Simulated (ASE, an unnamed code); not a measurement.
# Convergence of a linear-scaling basis for CaS/ZrS superlattice along [001] (32 atoms), part 2 of 2

Wanted: errors and times of a linear-scaling basis for CaS/ZrS superlattice along [001] (32 atoms). A setting counts as converged where the r.m.s. difference of forces stays under 1 % of the r.m.s. force.

unnamed code; Kohn-Sham DFT, PBE, PAW (set soft_2), plane waves.

The cell: 8 Ca, 16 S and 8 Zr. The cell is under 6 Å thick along two periodic directions. The host structure and its lattice constant were typed by rule, without a check against the phase diagram.

So far. Step 3 (Support functions low): Forces differ from the reference by 0.56 meV/Å r.m.s., 0.22 % of their size, well within a tolerance of 1 %; the energy by -0.25 meV/atom. It took 6.7 min and 40 cycles; the reference's time can't be set against it, since the two runs asked for unlike analyses. Step 4 (Support functions medium): Forces differ from the reference by 0.54 meV/Å r.m.s., 0.21 % of their size, well within a tolerance of 1 %; the energy by -0.25 meV/atom.

### 6. Support functions medium, radius 3.54 Å

Level of this step: Kohn-Sham DFT, PBE, PAW (set soft_2), localised support functions (medium) (unnamed code).

The radius confines each support function; a larger one gives more freedom and more work per atom.

input.yaml reads:

```yaml
crystal:
  lattice:
    - [3.71231, 0.0, 0.0]
    - [0.0, 3.71231, 0.0]
    - [0.0, 0.0, 45.0954]
  atoms:
    [... the 32 atom lines of step 2 ...]
kpoints:
  mp_grid: { grid: [4, 4, 1] }
hamiltonian:
  xc: pbe
scf:
  occupations: { method: fermi_dirac, width: 0.05 }
  eigensolver: { kind: { support_functions: { accuracy: medium, radius: 3.54 } } }
  mixing: { beta: 0.2 }
  max_iter: 150
output:
  forces: true
  eigenvalues: true
```

On the command line:

```bash
> dft run input.yaml --threads 4 --pin off --max-ram 8192MiB --backend cpu --events-out ev --progress --plain --runs-dir out
```

Numbers of over 12 decimals in the logs are rounded to 6 here.

The program printed:

```text
Warning: scf.eigensolver.kind.support_functions: disabling space-group detection — the functions' gradient is summed over unrotated k-points, so no spatial operation reduces the k-mesh or symmetrises the density; time reversal is kept, so that k and −k are solved as one point where they differ and the mesh holds both, and exact exchange and, on two spinor components, a DFT+U term hold to it where the run has them: [...]
settings of this run that can trade accuracy for cost: scf.eigensolver.kind.support_functions [...]
Engine: dft, x86_64-unknown-linux-gnu
Pseudopotentials: kind: paw
Pseudopotential: Ca, paw, valence charge 10, recommended cutoff 420 eV (normal), Ca.paw
Pseudopotential: S, paw, valence charge 6, recommended cutoff 420 eV (normal), S.paw
Pseudopotential: Zr, paw, valence charge 12, recommended cutoff 420 eV (normal), Zr.paw
[... 5 lines on functional and potentials left out ...]
Error: SCF: the radius of support functions is under 3.83 Å, the least for these sites at the functions' level (scf.eigensolver.kind.support_functions.accuracy). Use scf.eigensolver.kind: auto, or type scf.eigensolver.kind.support_functions.radius at least as long, [...]
```

It took 3 s on 4 threads of AMD EPYC 7R43, shared host; peak memory 0.27 GiB.

The program refuses radii under 3.83 Å for these atoms at this level.

### 7. Support functions medium, radius 3.78 Å

The radius confines each support function; a larger one gives more freedom and more work per atom.

input.yaml, the sections that differ from step 6:

```yaml
scf:
  occupations: { method: fermi_dirac, width: 0.05 }
  eigensolver: { kind: { support_functions: { accuracy: medium, radius: 3.78 } } }
  mixing: { beta: 0.2 }
  max_iter: 150
# crystal, kpoints, hamiltonian, output: as in step 6
```

The program printed:

```text
Warning: scf.eigensolver.kind.support_functions: disabling space-group detection — the functions' gradient is summed over unrotated k-points, so no spatial operation reduces the k-mesh or symmetrises the density; time reversal is kept, so that k and −k are solved as one point where they differ and the mesh holds both, and exact exchange and, on two spinor components, a DFT+U term hold to it where the run has them: [...]
settings of this run that can trade accuracy for cost: scf.eigensolver.kind.support_functions [...]
Engine: dft, x86_64-unknown-linux-gnu
Pseudopotentials: kind: paw
Pseudopotential: Ca, paw, valence charge 10, recommended cutoff 420 eV (normal), Ca.paw
Pseudopotential: S, paw, valence charge 6, recommended cutoff 420 eV (normal), S.paw
Pseudopotential: Zr, paw, valence charge 12, recommended cutoff 420 eV (normal), Zr.paw
[... 5 lines on functional and potentials left out ...]
Error: SCF: the radius of support functions is under 3.83 Å, the least for these sites at the functions' level (scf.eigensolver.kind.support_functions.accuracy). Use scf.eigensolver.kind: auto, or type scf.eigensolver.kind.support_functions.radius at least as long, [...]
```

Elapsed: 3.1 s, on 4 threads; peak memory 0.26 GiB.

The program refuses radii under 3.83 Å for these atoms at this level.

### 8. Support functions medium, radius 4.43 Å

The radius confines each support function; a larger one gives more freedom and more work per atom.

input.yaml, the sections that differ from step 7:

```yaml
scf:
  occupations: { method: fermi_dirac, width: 0.05 }
  eigensolver: { kind: { support_functions: { accuracy: medium, radius: 4.43 } } }
  mixing: { beta: 0.2 }
  max_iter: 150
# crystal, kpoints, hamiltonian, output: as in step 7
```

The program printed:

```text
[...]
Crystal: 32 atoms, lattice volume = 621.471 Å³
Basis set: ecut = 420 eV, 12143 PW (Γ), exchange–correlation on 50×50×640 points (8 copies of the dense FFT grid, shifted against one another)
Bands: 164, of which v1, the nominal top of the filled ones, is band 136 counted from 1 (135 counted from 0)
Symmetry: 1 space group operations
k-points: 10 of 16 (time reversal used)
[...]
SCF iter   1: F=—  HF=-62474.187806 eV  |F-HF|=—  |Δ(HF+E_count)|=         —  Δρ=3.24e-2  dr2=1.12e1  ethr=1.00e-1
[...]
SCF iter  54: F=—  HF=-62492.350880 eV  |F-HF|=—  |Δ(HF+E_count)|=   7.68e-9  Δρ=3.92e-6  dr2=7.05e-7  ethr=2.57e-10  κ⁻¹=2.3e-3(r=7)
SCF iter  55: F=-62492.350880 eV  HF=-62492.350880 eV  |F-HF|=5.67e-7  |Δ(HF+E_count)|=   1.82e-8  Δρ=3.85e-6  dr2=6.23e-7  ethr=2.57e-10
SCF 1 converged in 55 iterations: F = -62492.355848 eV  dr2 = 6.23e-7
[...]
SCF converged after 55 iterations
[...]
Free energy (F): -62492.355848 eV
[...]
Internal energy: -62492.247035 eV  (E = F + TS)
E sigma→0 (E₀):  -62492.301441 eV
Entropy (-TS):   -0.108812 eV (-3.400 meV/atom)
Fermi energy:    11.689844 eV
[...]
Σ components = -62492.355848   (vs F -62492.355848, Δ=0.00e0)
--- Forces (eV/Å), atoms counted from 1 ---
  atom   1  Ca     0.02491777     0.19152340     0.68539436
  atom   2  S      0.01749049    -0.19416056     0.57893543
  atom   3  Ca    -0.04484151     0.10726914     0.09832804
  atom   4  S      0.00974342    -0.15042040    -0.14521499
[...]
atom  32  S      0.04252350    -0.16797619    -0.38065011
  max |Σ_I F_I| component: 7.64e-4 eV/Å
--- Band table (eV; the first three rows and the last of 10) ---
[...]
```

Run time: 9 min. Hardware: 4 threads; peak memory 1.9 GiB; 33 min of CPU time.

Keys that differ from the reference: support_functions.accuracy = "medium", support_functions.radius = 4.43, scf.max_iter = 150 and scf.mixing.beta = 0.2.

Forces differ from the reference by 0.46 meV/Å r.m.s., 0.18 % of their size, well within a tolerance of 1 %; the energy by -0.24 meV/atom. It took 9 min and 55 cycles; the reference's time can't be set against it, since the two runs asked for unlike analyses.

### 9. Another try, on a changed input

The input is spoilt on purpose; the run shows how that looks.

This step: Kohn-Sham DFT, PBE, PAW (set soft_2), plane waves (unnamed code).

input.yaml, the sections that differ from step 8:

```yaml
scf:
  occupations: { method: fermi_dirac, width: 0.05 }
  max_iter: 100
output:
  forces: true
magnetization:
  spin_polarized: [1, 2]
# crystal, kpoints, hamiltonian: as in step 8
```

The program printed:

```text
Error: YAML parse error: error: line 49 column 19: expected string scalar
  --> <input>:49:19
   |
47 |   forces: true
48 | magnetization:
49 |   spin_polarized: [1, 2]
   |                   ^ expected string scalar
```

Elapsed: 0.04 s, on 4 threads; peak memory 0.09 GiB.

The program refused the input before any cycle.

The program's message: “Error: YAML parse error: error: line 49 column 19: expected string scalar”

The fault in the input: a value that the key doesn't take (magnetization.spin_polarized = [1, 2]). The fix is to take out magnetization.spin_polarized.

Runs without a result: support functions medium, radius 3.22 Å (error); support functions medium, radius 3.54 Å (error); support functions medium, radius 3.78 Å (error).

### 10. The ladder side by side

Each row is set against the plane-wave reference (Kohn-Sham DFT, PBE, PAW (set soft_2), plane waves; r.m.s. force component 0.256 eV/Å). Energies are set beside the reference only for runs with its functional, potentials and electron count. Times are for 4 threads of AMD EPYC 7R43, shared host. The reference's time includes the DOS, the stress and grids, which some other runs skip.

| run | Δ force, r.m.s. (meV/Å) | share of r.m.s. force (%) | Δ energy (meV/atom) | cycles | time | host memory (GiB) |
| --- | --- | --- | --- | --- | --- | --- |
| reference | - | - | - | 22 | 90 s | 2.5 |
| support functions low | 0.56 | 0.219 | -0.245 | 40 | 6.7 min | 1.6 |
| support functions medium | 0.544 | 0.212 | -0.245 | 48 | 8.4 min | 1.6 |
| support functions medium, radius 4.43 Å | 0.455 | 0.178 | -0.244 | 55 | 9 min | 1.9 |

### 11. What the reference run shows

With the settings judged, the reference run is read for its physics.

Length of the force by element:

| element | coordination | atoms | mean length of the force (eV/Å) | spread | least | most |
| --- | --- | --- | --- | --- | --- | --- |
| Ca | all | 8 | 0.415 | 0.199 | 0.152 | 0.712 |
| S | all | 16 | 0.389 | 0.212 | 0.129 | 0.879 |
| Zr | all | 8 | 0.402 | 0.146 | 0.218 | 0.599 |

Intrinsic-atomic-orbital charges by element:

| element | coordination | atoms | mean charge (e) | spread | least | most |
| --- | --- | --- | --- | --- | --- | --- |
| Ca | all | 8 | 1.58 | 0.0087 | 1.57 | 1.60 |
| S | all | 16 | -0.864 | 0.652 | -1.58 | -0.171 |
| Zr | all | 8 | 0.147 | 0.044 | 0.035 | 0.179 |

Charge against the make-up of the first shell:

| Zr neighbours of S | atoms | mean charge (e) |
| --- | --- | --- |
| 0 | 6 | -1.57 |
| 1 | 2 | -1.32 |
| 5 | 2 | -0.334 |
| 6 | 6 | -0.18 |

By region:

| region | atoms | mean length of the force (eV/Å) | net charge (e) |
| --- | --- | --- | --- |
| CaS | 16 | 0.417 | 0.57 |
| ZrS | 16 | 0.38 | -0.57 |

Density of states as counts of states in windows of 1 eV (from the Fermi level), total and the larger projections:

| from (eV) | to (eV) | total | ZrS | S p | Zr d | CaS | S s |
| --- | --- | --- | --- | --- | --- | --- | --- |
| -14 | -13 | 6.5 | 0.2 | 0.0 | 0.1 | 6.3 | 5.3 |
| -13 | -12 | 9.5 | 0.0 | 0.0 | 0.0 | 9.4 | 8.6 |
| -12 | -9 | 0.0 | 0.0 | 0.0 | 0.0 | 0.0 | 0.0 |
| -9 | -8 | 0.1 | 0.1 | 0.0 | 0.0 | 0.0 | 0.0 |
| -8 | -7 | 5.4 | 5.4 | 3.4 | 1.1 | 0.0 | 0.1 |
| -7 | -6 | 10.4 | 10.0 | 7.3 | 1.8 | 0.3 | 0.1 |
| -6 | -5 | 28.1 | 25.3 | 20.1 | 6.7 | 2.6 | 0.2 |
| -5 | -4 | 21.0 | 6.3 | 17.6 | 1.2 | 14.1 | 0.2 |
| -4 | -3 | 23.8 | 1.7 | 21.3 | 0.7 | 20.8 | 0.1 |
| -3 | -2 | 8.6 | 1.2 | 7.0 | 1.0 | 7.0 | 0.0 |
| -2 | -1 | 5.5 | 4.7 | 1.0 | 4.1 | 0.5 | 0.0 |
| -1 | 0 | 9.1 | 8.2 | 0.7 | 7.4 | 0.1 | 0.1 |
| 0 | 1 | 15.0 | 12.6 | 1.2 | 11.1 | 0.2 | 0.2 |
| 1 | 2 | 29.2 | 22.4 | 1.8 | 19.2 | 0.5 | 0.6 |

The curve was stored every 0.10 eV, coarse against its broadening of 0.08 eV, so these counts are rough.

Between -26 and -14 eV lie 64 more states.

The stored curve holds about 192 of the 272 electrons; the rest, give or take the few that broadening carries across the Fermi level, lie in deeper levels below its range.

The levels nearest the highest filled one (over half full), pooled over k-points and spins:

| level less the highest filled one (eV) | occupation |
| --- | --- |
| -0.167 | 1.94 |
| -0.164 | 1.94 |
| -0.137 | 1.89 |
| -0.129 | 1.88 |
| -0.0044 | 1.11 |
| 0 | 1.06 |
| 0.0109 | 0.955 |
| 0.012 | 0.944 |
| 0.0131 | 0.932 |
| 0.0428 | 0.651 |
| 0.0508 | 0.583 |
| 0.0529 | 0.566 |

Planar average of the electrostatic potential energy along the normal, with the Fermi level as zero, after a running mean with a triangular window 4 Å wide at its base:

| height (Å) | potential energy (eV) |
| --- | --- |
| 0.0 | -7.23 |
| 1.3 | -4.62 |
| 2.5 | -6.10 |
| 3.8 | -5.32 |
| 5.1 | -4.87 |
| 6.5 | -6.05 |
| 7.8 | -4.45 |
| 9.0 | -6.49 |
| 10.3 | -4.29 |
| 11.6 | -5.81 |
| 12.8 | -5.37 |
| 14.1 | -5.04 |
| 15.4 | -6.42 |
| 16.6 | -4.57 |
| 18.0 | -6.86 |
| 19.3 | -4.86 |
| 20.6 | -6.39 |
| 21.8 | -5.89 |
| 23.1 | -6.67 |
| 24.4 | -9.45 |
| 25.6 | -8.85 |
| 26.9 | -9.65 |
| 28.3 | -8.77 |
| 29.6 | -9.63 |
| 30.9 | -8.83 |
| 32.1 | -9.70 |
| 33.4 | -8.75 |
| 34.7 | -9.71 |
| 35.9 | -8.69 |
| 37.2 | -9.71 |
| 38.5 | -8.80 |
| 39.9 | -9.72 |
| 41.1 | -8.68 |
| 42.4 | -9.59 |
| 43.7 | -7.82 |
| 45.0 | -7.35 |

Valence density in the ca plane at fractional y = 0.001, with atoms of Ca and S and Zr within 0.2 Å of it. It is the smooth field of the valence electrons, not physical close to the nuclei.

Values in e/Å³, 6 rows by 16 columns, each cell a mean:
```
3.3 0.8 0.8 0.9 0.5 3.1 1.3 0.7 0.9 0.5 2.6 1.9 0.6 1.0 0.5 2.1
0.6 0.2 0.4 0.5 0.2 0.6 0.3 0.3 0.5 0.2 0.5 0.4 0.2 0.5 0.2 0.2
0.1 0.1 0.1 0.1 0.1 0.1 0.1 0.1 0.2 0.1 0.1 0.1 0.1 0.1 0.1 0.1
0.2 0.1 0.2 0.2 0.1 0.2 0.1 0.1 0.2 0.1 0.1 0.1 0.1 0.2 0.1 0.1
1.4 0.3 0.5 0.6 0.2 1.2 0.5 0.4 0.7 0.2 1.0 0.7 0.3 0.8 0.3 0.5
3.7 1.1 0.8 0.8 0.6 3.4 1.6 0.7 0.8 0.5 3.0 2.3 0.7 0.8 0.6 2.7
```
Columns run along c (16.0 Å, from fractional 0.65 to 1.00 of the cell), rows up along a (3.7 Å). Atoms in or near the plane, at fractional coordinates: Ca at (0.00, 0.00), Zr at (0.65, 0.00), S at (0.71, 0.00), Zr at (0.77, 0.00), S at (0.83, 0.99), Zr at (0.88, 0.00), S at (0.94, 0.00).

Electrostatic potential energy in the ca plane at fractional y = 0.001, with atoms of Ca and S and Zr within 0.2 Å of it. With pseudopotentials it is smooth inside the atoms' cores, unlike the true potential.

Values in eV, 6 rows by 16 columns, each cell a mean:
```
-22   1   4 -39  -4   7 -22  -2   1 -47 -13  -6 -22   5 -35 -27
  6  12  11   1   8  12   4  11  10  -3   6  10   5  11   1   3
 13  13  13  12  13  13  12  13  13  11  13  13  12  13  12  12
 12  13  13  11  12  13  12  13  13  10  12  13  12  13  10  10
 -3  10   9  -6   6  12  -1  10   8 -14   2   6  -3  10 -11  -6
-23  -2   2 -46  -7   6 -23  -4  -1 -53 -17 -10 -23   3 -43 -35
```
Columns run along c (16.0 Å, from fractional 0.32 to 0.68 of the cell; values clipped at the 3rd and 97th percentile), rows up along a (3.7 Å). Atoms in or near the plane, at fractional coordinates: S at (0.33, 0.00), Ca at (0.40, 0.99), S at (0.47, 0.99), Zr at (0.53, 0.00), S at (0.59, 0.00), Zr at (0.65, 0.00).

Mean intrinsic-atomic-orbital charges: Ca +1.58, S -0.86, Zr +0.15 e. The charge on S changes by +0.234 e for each Zr neighbour that takes the place of another kind, on average. By these charges the region 'CaS' has given 0.57 e to 'ZrS'; where the regions aren't neutral units, this includes their ionic charge. Within 0.4 eV of the Fermi level the largest share is Zr d (89 % of the projected weight).

### 12. Local order

These statistics describe the geometry on which the runs were made.

Density 4.18 g/cm³, 19.42 Å³ an atom.

g(r), total and by pair (bins of 0.2 Å):

| r (Å) | total | S-S | S-Ca | S-Zr | Ca-Ca | Ca-Zr | Zr-Zr |
| --- | --- | --- | --- | --- | --- | --- | --- |
| 2.50 | 0.80 | 0.00 | 1.46 | 1.75 | 0.00 | 0.00 | 0.00 |
| 2.70 | 4.80 | 0.00 | 7.80 | 11.40 | 0.00 | 0.00 | 0.00 |
| 2.90 | 0.27 | 0.00 | 0.88 | 0.22 | 0.00 | 0.00 | 0.00 |
| 3.10 | 0.57 | 0.00 | 2.31 | 0.00 | 0.00 | 0.00 | 0.00 |
| 3.30 | 0.00 | 0.00 | 0.00 | 0.00 | 0.00 | 0.00 | 0.00 |
| 3.50 | 0.00 | 0.00 | 0.00 | 0.00 | 0.00 | 0.00 | 0.00 |
| 3.70 | 4.46 | 8.92 | 0.00 | 0.00 | 8.90 | 1.15 | 24.55 |
| 3.90 | 1.04 | 2.21 | 0.00 | 0.00 | 7.35 | 0.24 | 0.00 |
| 4.10 | 0.89 | 1.67 | 0.00 | 0.00 | 6.20 | 0.71 | 0.00 |
| 4.30 | 0.00 | 0.00 | 0.00 | 0.00 | 0.00 | 0.00 | 0.00 |
| 4.50 | 1.45 | 0.00 | 0.37 | 5.44 | 0.00 | 0.00 | 0.00 |
| 4.70 | 1.11 | 0.00 | 3.90 | 0.52 | 0.00 | 0.00 | 0.00 |
| 4.90 | 0.29 | 0.00 | 1.16 | 0.00 | 0.00 | 0.00 | 0.00 |
| 5.10 | 0.00 | 0.00 | 0.00 | 0.00 | 0.00 | 0.00 | 0.00 |
| 5.30 | 1.38 | 2.75 | 0.00 | 0.00 | 4.53 | 0.14 | 6.20 |
| 5.50 | 0.00 | 0.00 | 0.00 | 0.00 | 0.00 | 0.00 | 0.00 |
| 5.70 | 0.09 | 0.12 | 0.06 | 0.06 | 0.00 | 0.24 | 0.00 |
| 5.90 | 3.52 | 0.16 | 4.04 | 9.81 | 0.22 | 0.00 | 0.00 |
| 6.10 | 0.99 | 0.21 | 3.11 | 0.31 | 1.06 | 0.11 | 0.00 |
| 6.30 | 0.57 | 0.95 | 0.40 | 0.30 | 0.00 | 0.38 | 1.71 |
| 6.50 | 3.08 | 4.92 | 2.07 | 0.09 | 5.55 | 1.11 | 13.23 |
| 6.70 | 0.87 | 1.53 | 0.26 | 0.09 | 4.40 | 1.03 | 0.00 |
| 6.90 | 0.02 | 0.08 | 0.00 | 0.00 | 0.00 | 0.00 | 0.00 |
| 7.10 | 0.54 | 1.08 | 0.00 | 0.00 | 3.71 | 0.31 | 0.00 |
| 7.30 | 0.12 | 0.25 | 0.00 | 0.00 | 0.00 | 0.14 | 0.57 |
| 7.50 | 0.94 | 1.85 | 0.00 | 0.00 | 2.25 | 0.14 | 5.05 |
| 7.70 | 0.13 | 0.26 | 0.00 | 0.00 | 0.00 | 0.52 | 0.00 |
| 7.90 | 2.44 | 0.61 | 2.07 | 6.50 | 1.71 | 0.24 | 0.00 |

Bonds by pair of elements; cutoffs follow the first minimum of g(r), held within bounds set by covalent radii, and pairs that aren't listed don't count as bonded (cutoffs were set anew for this text, so counts can differ from the run's own analysis):

| pair A-B | cutoff (Å) | bonds | mean length (Å) | spread (Å) | shortest (Å) | B about A | A about B |
| --- | --- | --- | --- | --- | --- | --- | --- |
| S-Ca | 3.29 | 48 | 2.75 | 0.183 | 2.56 | 3 | 6 |
| S-Zr | 3.28 | 48 | 2.63 | 0.058 | 2.56 | 3 | 6 |

How many atoms have how many bonded neighbours:

| element | mean | 6 |
| --- | --- | --- |
| Ca | 6 | 8 |
| S | 6 | 16 |
| Zr | 6 | 8 |

With the cutoffs above, all Ca atoms have 6, all S atoms have 6 and all Zr atoms have 6 bonded neighbours.

A closer look about S18, which bears the longest force: 8 atoms, nearest first, numbered in the order of the input, with positions taken from that point.

| atom | x | y | z | distance (Å) | bonds | intrinsic-atomic-orbital charge (e) | Fx | Fy | Fz (eV/Å) |
| --- | --- | --- | --- | --- | --- | --- | --- | --- | --- |
| S18 | 0.00 | 0.00 | 0.00 | 0.00 | 6 | -0.31 | -0.01 | -0.06 | -0.88 |
| Zr19 | -0.01 | -0.02 | 2.60 | 2.60 | 6 | 0.18 | 0.13 | 0.00 | -0.40 |
| Zr17 | 1.85 | 1.85 | -0.02 | 2.62 | 6 | 0.14 | 0.01 | 0.04 | 0.21 |
| Zr17 | -1.86 | 1.85 | -0.02 | 2.62 | 6 | 0.14 | 0.01 | 0.04 | 0.21 |
| Zr17 | 1.85 | -1.86 | -0.02 | 2.63 | 6 | 0.14 | 0.01 | 0.04 | 0.21 |
| Zr17 | -1.86 | -1.86 | -0.02 | 2.63 | 6 | 0.14 | 0.01 | 0.04 | 0.21 |
| Ca15 | 0.04 | -0.04 | -3.05 | 3.05 | 6 | 1.59 | -0.61 | 0.21 | 0.24 |
| S20 | -1.85 | 1.84 | 2.60 | 3.68 | 6 | -0.18 | -0.13 | -0.01 | 0.06 |

The column of bonds counts only the pairs S-Ca within 3.29 Å, S-Zr within 3.28 Å; other neighbours, such as metal atoms beside each other in a compound, aren't counted, and periodic images can show an atom twice.

### 13. Results

* free energy per atom: -1952.8859 eV/atom
* density: 4.177 g/cm³
* pressure: 5.396 GPa
* r.m.s. force component: 0.2561 eV/Å
* wall time of the 4 DFT runs: 26 min

Against plane waves at 420 eV, the forces differ by 0.54 meV/Å (0.21 %) with support functions medium, and by 0.46 meV/Å in the closest run (support functions medium, radius 4.43 Å). At 32 atoms the fastest of the runs at a preset level, support functions low, takes roughly 4.5 times the time of plane waves (whose run also made extra analyses, so the like-for-like ratio is larger), in 40 SCF cycles against 22. Differences between support functions and plane waves include what basis error the plane-wave run still has.

24 levels are partly filled, by over 2 % (on the run's k-points): at this level the cell shows no clear gap. Levels of broken or missing bonds inside a gap of the host would look the same. With the cutoffs above, all Ca atoms have 6, all S atoms have 6 and all Zr atoms have 6 bonded neighbours.

Caveats: The geometry was built by rule, was displaced at random and isn't relaxed at this level: its force components are 0.26 eV/Å r.m.s. The stress is far from hydrostatic: its diagonal is 8.4, 8.4, -0.7 GPa, compression counted positive. The pressure of 5.4 GPa means that a free cell would grow at this level.

[Logs are printed without paths, hosts, clocks, repeated set-up lines and the standing remarks that a program may print on its own settings, such as how far it seeks lower states.]

[Hosts, paths, dates, database ids (printed as entryN), source tags and the programs' standing remarks are cut or masked in the printed files.]
